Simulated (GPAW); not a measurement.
Entries from a set of simulations; values are calculated unless marked as measured.

**Near-edge structure at the O K edge of wurtzite (ZnO)₁₋ₓ(CdO)ₓ at x = 0.125**

The cell holds 16 atoms: 7 Zn, 8 O and 1 Cd. Its edges and angles: a = 6.603 Å, b = 5.718 Å, c = 5.289 Å, α = 90.0°, β = 90.0°, γ = 90.0°. 16-atom wurtzite cell, 1 of 8 Zn sites taken by Cd at random, lattice constants typed for the ends and interpolated (Vegard), atoms relaxed.

```yaml
method: X-ray absorption from dipole matrix elements to empty bands, plane-wave PAW LDA (and 2 further levels or steps)
program: GPAW 26.7.0
settings_of_one_run: absorber element O, edge K, core hole XCH, cutoff 500 eV, 3×3×3 k-mesh, smearing width 0.04 eV, charge keyword -1 e, hole distance 5.289 Å, k mesh spectrum 4×4×4, empty bands 104, core width tabulated 0.1559 eV
cost: 6 runs, 14 min in all on 4 MPI ranks of Arm Neoverse V2, shared host (the runs of this entry)
notes: The holes are only 5.3 Å apart, so the shape is probably not converged with cell size; no larger cell was run here. The mesh is coarse (0.30 Å⁻¹ between points), so small maxima may be mesh ripples.
absorber_and_edge: O K, atom 2 of the ground-state input (counted from 1)
surroundings: 1 Zn at 1.99 Å and 3 Zn at 2.00 Å (tetrahedral)
highest_intensity_below_16_ev: 6.8 eV above the zero, height 3.25
photon_energy_of_the_zero_with_the_added_terms: 525.8 eV (raw 534.6 eV; LDA puts this hole about 4 eV below PBE, itself good to a few eV)
```

The O K edge of atom 2, with 1 Zn at 1.99 Å and 3 Zn at 2.00 Å (tetrahedral), has its highest intensity of the first 16 eV at 6.8 eV above the zero, near 533 eV in photon energy (LDA puts this hole about 4 eV below PBE, itself good to a few eV), 3.3 times the mean level of the first 20 eV (Gaussian full width 0.9 eV up to 4 eV, rising linearly to 3.5 eV at 25 eV). At the O K edge of atom 2 polarisation matters most near 9.5 eV, where the curves differ by 1.0 on this scale.

[Logs are printed without paths, hosts, clocks, repeated set-up lines and the standing remarks that a program may print on its own settings, such as how far it seeks lower states.]

[Hosts, paths, dates, database ids (printed as entryN), source tags and the programs' standing remarks are cut or masked in the printed files.]

[Lists of maxima count a maximum above −3 eV only where it reaches 4 % of the highest in the window and stands out from its surroundings by 2 % of it (1.5 % where it reaches 55 %); shoulders and weaker maxima are passed over, and of the rest the first, up to two pre-edge ones and the few strongest are named.]
